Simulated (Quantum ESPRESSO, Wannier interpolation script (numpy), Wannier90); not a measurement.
# Spin Hall response of 1T TiTe2 monolayer, part 3 of 3

Aim: the intrinsic spin Hall conductivity of 1T TiTe2 monolayer and its change with filling.

Quantum ESPRESSO and Wannier90; PBE, plane waves, spinors with spin–orbit coupling; Wannier interpolation.

So far. Step 3 (Relaxation): Over 9 geometries the lattice constant goes from 3.783 to 3.762 Å and the thickness between the outer atoms from 3.45 to 3.48 Å; the total force ends at 0.014 eV/Å. Step 4 (The state with spin–orbit coupling): The run, held to time reversal, converged; its Fermi energy lies at 1.22 eV on this program's zero.

**10. Interpolation on dense meshes**

Level of this step: Wannier interpolation of PBE plane-wave DFT on spinors with spin-orbit coupling, PseudoDojo norm-conserving fully relativistic potentials; rigid bands, intrinsic parts (Wannier interpolation script (numpy)).

The spin Berry curvature peaks sharply where spin–orbit coupling splits states near the Fermi energy, so the sum is repeated on finer meshes, and a temperature smooths the occupation step.

A script takes Wannier90's subspace and gauge as they are, with no iterations of its own, and reads the exact spin matrices. Pairs of states closer than 0.02 eV are damped in the spin and orbital sums (the key broadening serves the optics alone). Meshes are rounded to multiples of the Wannier mesh, and the results are averaged over the point group, which imposes its zeros and equalities. The cell holds 16.4 Å along the normal, vacuum included. Logs give S/cm of that cell; tables and results give the sheet's conductance, and components with a current or field along the normal have no meaning.

Input file berry.in:

```
seed = w
model = wannier90
reduce_mesh = true
fermi_energy = 1.21694
temperature = 100
threads = 4
electrons = 16
meshes = 52 52 1  108 108 1  160 160 1
outer_window = -10.93 18.75
frozen_window = -10.93 4.22
broadening = 0.2
filled_bands = 16
```

Started as:

```
> python berry.py berry.in
```

Output:

```text
Wannier interpolation of Berry-phase quantities

 bands 94, functions 28, k-points 16 (4 4 1), neighbours 8
 states in the outer window: 78 to 90; frozen: 22 to 26
 subspace: Omega_I = 38.4913 A^2 [...]; least singular value of the projections 3.32e-01; [...]; share on the trial orbitals 0.9469
 total spread 51.8207 A^2
   n      centre (A)                     spread (A^2)
   1    0.0000    0.0000    8.2200     2.7237
   2    0.0000    0.0000    8.2200     2.7237
   3    0.0000    0.0000    8.2200     1.2336
   4    0.0000    0.0000    8.2200     1.2336
   5    0.0000    0.0000    8.2200     1.1564
   6    0.0000    0.0000    8.2200     1.1564
[...]
sums are averaged over 24 operations of the point group (12 with time reversal)
 Fermi level of the model for 16 electrons at 100 K: 1.2846 eV (+68 meV from the typed one)
 model ready after 1 s

 anomalous Hall conductivity at the Fermi level (S/cm)
   mesh            T = 0: yz          zx          xy    |  T: yz          zx          xy       seconds   points summed
   52   52    1          0.0         0.0         0.0  |         0.0         0.0         0.0       0.9      2704
  108  108    1          0.0         0.0         0.0  |         0.0         0.0         0.0       0.5      1200
  160  160    1          0.0         0.0         0.0  |         0.0         0.0         0.0       0.9      2464
 mesh 52 52 1: spin Hall z:xy x:yz y:zx      59.2      -2.1       1.5; orbital    -100.0       4.9    -319.6; Nernst   0.000   0.000   0.000
 mesh 108 108 1: spin Hall z:xy x:yz y:zx      54.1      -2.1       1.2; orbital    -105.3       4.9    -313.0; Nernst   0.000   0.000   0.000
 mesh 160 160 1: spin Hall z:xy x:yz y:zx      55.7      -2.1       1.3; orbital    -104.5       4.9    -316.2; Nernst   0.000   0.000   0.000
 largest part removed by the averaging on the shifted mesh 52 52 1 (noise of model and mesh): ahc 0, shc 1, ohc 5

 at the Fermi level, T = 100 K: states below 16.000, density of states 1.607 /eV a cell
[...]
plasma energies xx yy zz (eV):    2.307    2.307    0.000
[...]
spin Hall conductivity ((hbar/e) S/cm); rows current, columns field
   x        14.7        0.0        0.0
             0.0      -14.7       -2.1
             0.0       -1.3        0.0
   y         0.0      -14.7        2.1
           -14.7        0.0        0.0
             1.3        0.0        0.0
   z         0.0       55.7        0.0
           -55.7        0.0        0.0
             0.0        0.0        0.0
 orbital (atom-centred) Hall conductivity ((hbar/e) S/cm); rows current, columns field
   x      -293.7        0.0        0.0
             0.0      293.7        4.9
             0.0      316.2        0.0
   y         0.0      293.7       -4.9
           293.7        0.0        0.0
          -316.2        0.0        0.0
   z         0.0     -104.5        0.0
           104.5        0.0        0.0
             0.0        0.0        0.0
[...]
hybrid Wannier centres of the lowest 16 bands of the model
   normal  place   least direct gap (eV)   Z2
   b3      0.0          0.091                  0

 done after 4 s
```

It took 3.9 s on 4 threads of Arm Neoverse V2, shared host; peak memory 0.14 GiB; 11 s of CPU time.

Counting electrons on the dense mesh moves the Fermi energy by +68 meV from the typed one; the mesh and smearing of the self-consistent run and the miss of the model all enter. All sums of the script use the moved value.

The model follows the run's bands within 1.5 eV of the Fermi energy to 22 meV r.m.s. and 86 meV at worst, inside the 50 and 400 meV that were set as limits.

On the meshes from coarse to fine the spin Hall component z:xy at 100 K reads 0.251, 0.230 and 0.236 (hbar/e) e²/h. The last step changes it by about 3 %, so at the Fermi energy the sum has settled for this model.

The hybrid Wannier centre by k along the second vector; 7 of 16 lines; values in fraction of the first vector:

| k along the second vector | 1 | 2 | 3 | 4 | 5 | 6 | 7 |
| --- | --- | --- | --- | --- | --- | --- | --- |
| 0.00 | 0 | 0 | 0 | 0.291 | 0.291 | 0.327 | 0.327 |
| 0.05 | 0.124 | 0.185 | 0.292 | 0.302 | 0.324 | 0.326 | 0.437 |
| 0.10 | 0.187 | 0.222 | 0.289 | 0.295 | 0.325 | 0.329 | 0.422 |
| 0.15 | 0.217 | 0.239 | 0.285 | 0.29 | 0.329 | 0.332 | 0.421 |
| 0.20 | 0.237 | 0.251 | 0.281 | 0.289 | 0.332 | 0.333 | 0.425 |
| 0.25 | 0.252 | 0.261 | 0.281 | 0.288 | 0.332 | 0.333 | 0.43 |
| 0.30 | 0.264 | 0.27 | 0.282 | 0.287 | 0.332 | 0.333 | 0.432 |
| 0.35 | 0.275 | 0.278 | 0.285 | 0.288 | 0.334 | 0.334 | 0.433 |
| 0.40 | 0.282 | 0.286 | 0.287 | 0.29 | 0.337 | 0.337 | 0.434 |
| 0.45 | 0.287 | 0.289 | 0.291 | 0.293 | 0.34 | 0.341 | 0.434 |
| 0.50 | 0.289 | 0.289 | 0.294 | 0.294 | 0.343 | 0.343 | 0.436 |
| 0.55 | 0.287 | 0.289 | 0.291 | 0.293 | 0.34 | 0.341 | 0.434 |
| 0.60 | 0.282 | 0.286 | 0.287 | 0.29 | 0.337 | 0.337 | 0.434 |
| 0.65 | 0.275 | 0.278 | 0.285 | 0.288 | 0.334 | 0.334 | 0.433 |
| 0.70 | 0.264 | 0.27 | 0.282 | 0.287 | 0.332 | 0.333 | 0.432 |
| 0.75 | 0.252 | 0.261 | 0.281 | 0.288 | 0.332 | 0.333 | 0.43 |
| 0.80 | 0.237 | 0.251 | 0.281 | 0.289 | 0.332 | 0.333 | 0.425 |
| 0.85 | 0.217 | 0.239 | 0.285 | 0.29 | 0.329 | 0.332 | 0.421 |
| 0.90 | 0.187 | 0.222 | 0.289 | 0.295 | 0.325 | 0.329 | 0.422 |
| 0.95 | 0.124 | 0.185 | 0.292 | 0.302 | 0.324 | 0.326 | 0.437 |
| 1.00 | 0 | 0 | 0 | 0.291 | 0.291 | 0.327 | 0.327 |

The flow of the hybrid Wannier centres of the lowest 16 bands gives Z₂ = 0; the Fermi energy cuts bands, so no quantised response follows.

T = 100 K, mesh [160, 160, 1]. Spin Hall conductivity, z:xy against shift of the Fermi energy, zero at the neutral filling:

| shift of the Fermi energy (eV) | spin Hall conductivity, z:xy ((hbar/e) e²/h) |
| --- | --- |
| -1.50 | 2.67 |
| -1.35 | 1.09 |
| -1.20 | 0.375 |
| -1.05 | 0.12 |
| -0.95 | 0.055 |
| -0.80 | -0.005 |
| -0.65 | 0.113 |
| -0.50 | 0.244 |
| -0.35 | 0.325 |
| -0.20 | 0.34 |
| -0.05 | 0.273 |
| 0.00 | 0.236 |
| 0.05 | 0.189 |
| 0.20 | 0.022 |
| 0.35 | -0.136 |
| 0.50 | -0.062 |
| 0.65 | -0.107 |
| 0.80 | -0.222 |
| 0.95 | -0.363 |
| 1.05 | -0.12 |
| 1.20 | -1.59 |
| 1.35 | -0.632 |
| 1.50 | 0.004 |

**11. A check by hand**

The log gives 55.7 (ħ/e) × S/cm for a cell 16.44 Å high. A sheet's conductance is that value times the height: 55.7 S/cm × 16.44×10⁻⁸ cm = 0.916×10⁻⁵ S. One quantum is e²/h = 3.874×10⁻⁵ S, so the sheet carries 0.236 (ħ/e) × e²/h, whatever the vacuum.

**12. Outcome**

| Property | Result |
| --- | --- |
| spin Hall conductivity z:xy (spin:current,field) at 100 K | 0.236 (hbar/e) e²/h |
| Wannier functions | 28, miss along the path 22 meV r.m.s. near the Fermi energy |
| Z₂ index of the sheet | 0 |

What this shows: The spin Hall conductivity z:xy is 0.236 (hbar/e) e²/h. Within ±1.0 eV this spin Hall component is largest in size, about -0.36, with the Fermi energy shifted by 0.95 eV, and it changes sign in that range; away from zero shift the mesh wasn't checked. The flow of the hybrid Wannier centres of the lowest 16 bands gives Z₂ = 0; the Fermi energy cuts bands, so no quantised response follows. Only the intrinsic part is computed; wherever there are carriers, scattering adds side-jump and skew parts of either sign.

[Logs and program files are shortened in this print: banners, set-up blocks, solver, clock and traceback lines can be left out without a mark of their own.]

[Logs are printed without paths, hosts, clocks, repeated set-up lines and the standing remarks that a program may print on its own settings, such as how far it seeks lower states.]

[Hosts, paths, dates, database ids (printed as entryN), source tags and the programs' standing remarks are cut or masked in the printed files.]

[Where a cell is said to come from a database of computed structures, the database is the Materials Project.]

[Lattice constants of own cells that a recipe calls measured were typed without a cited source.]

[This study's Quantum ESPRESSO runs used version 7.5.]
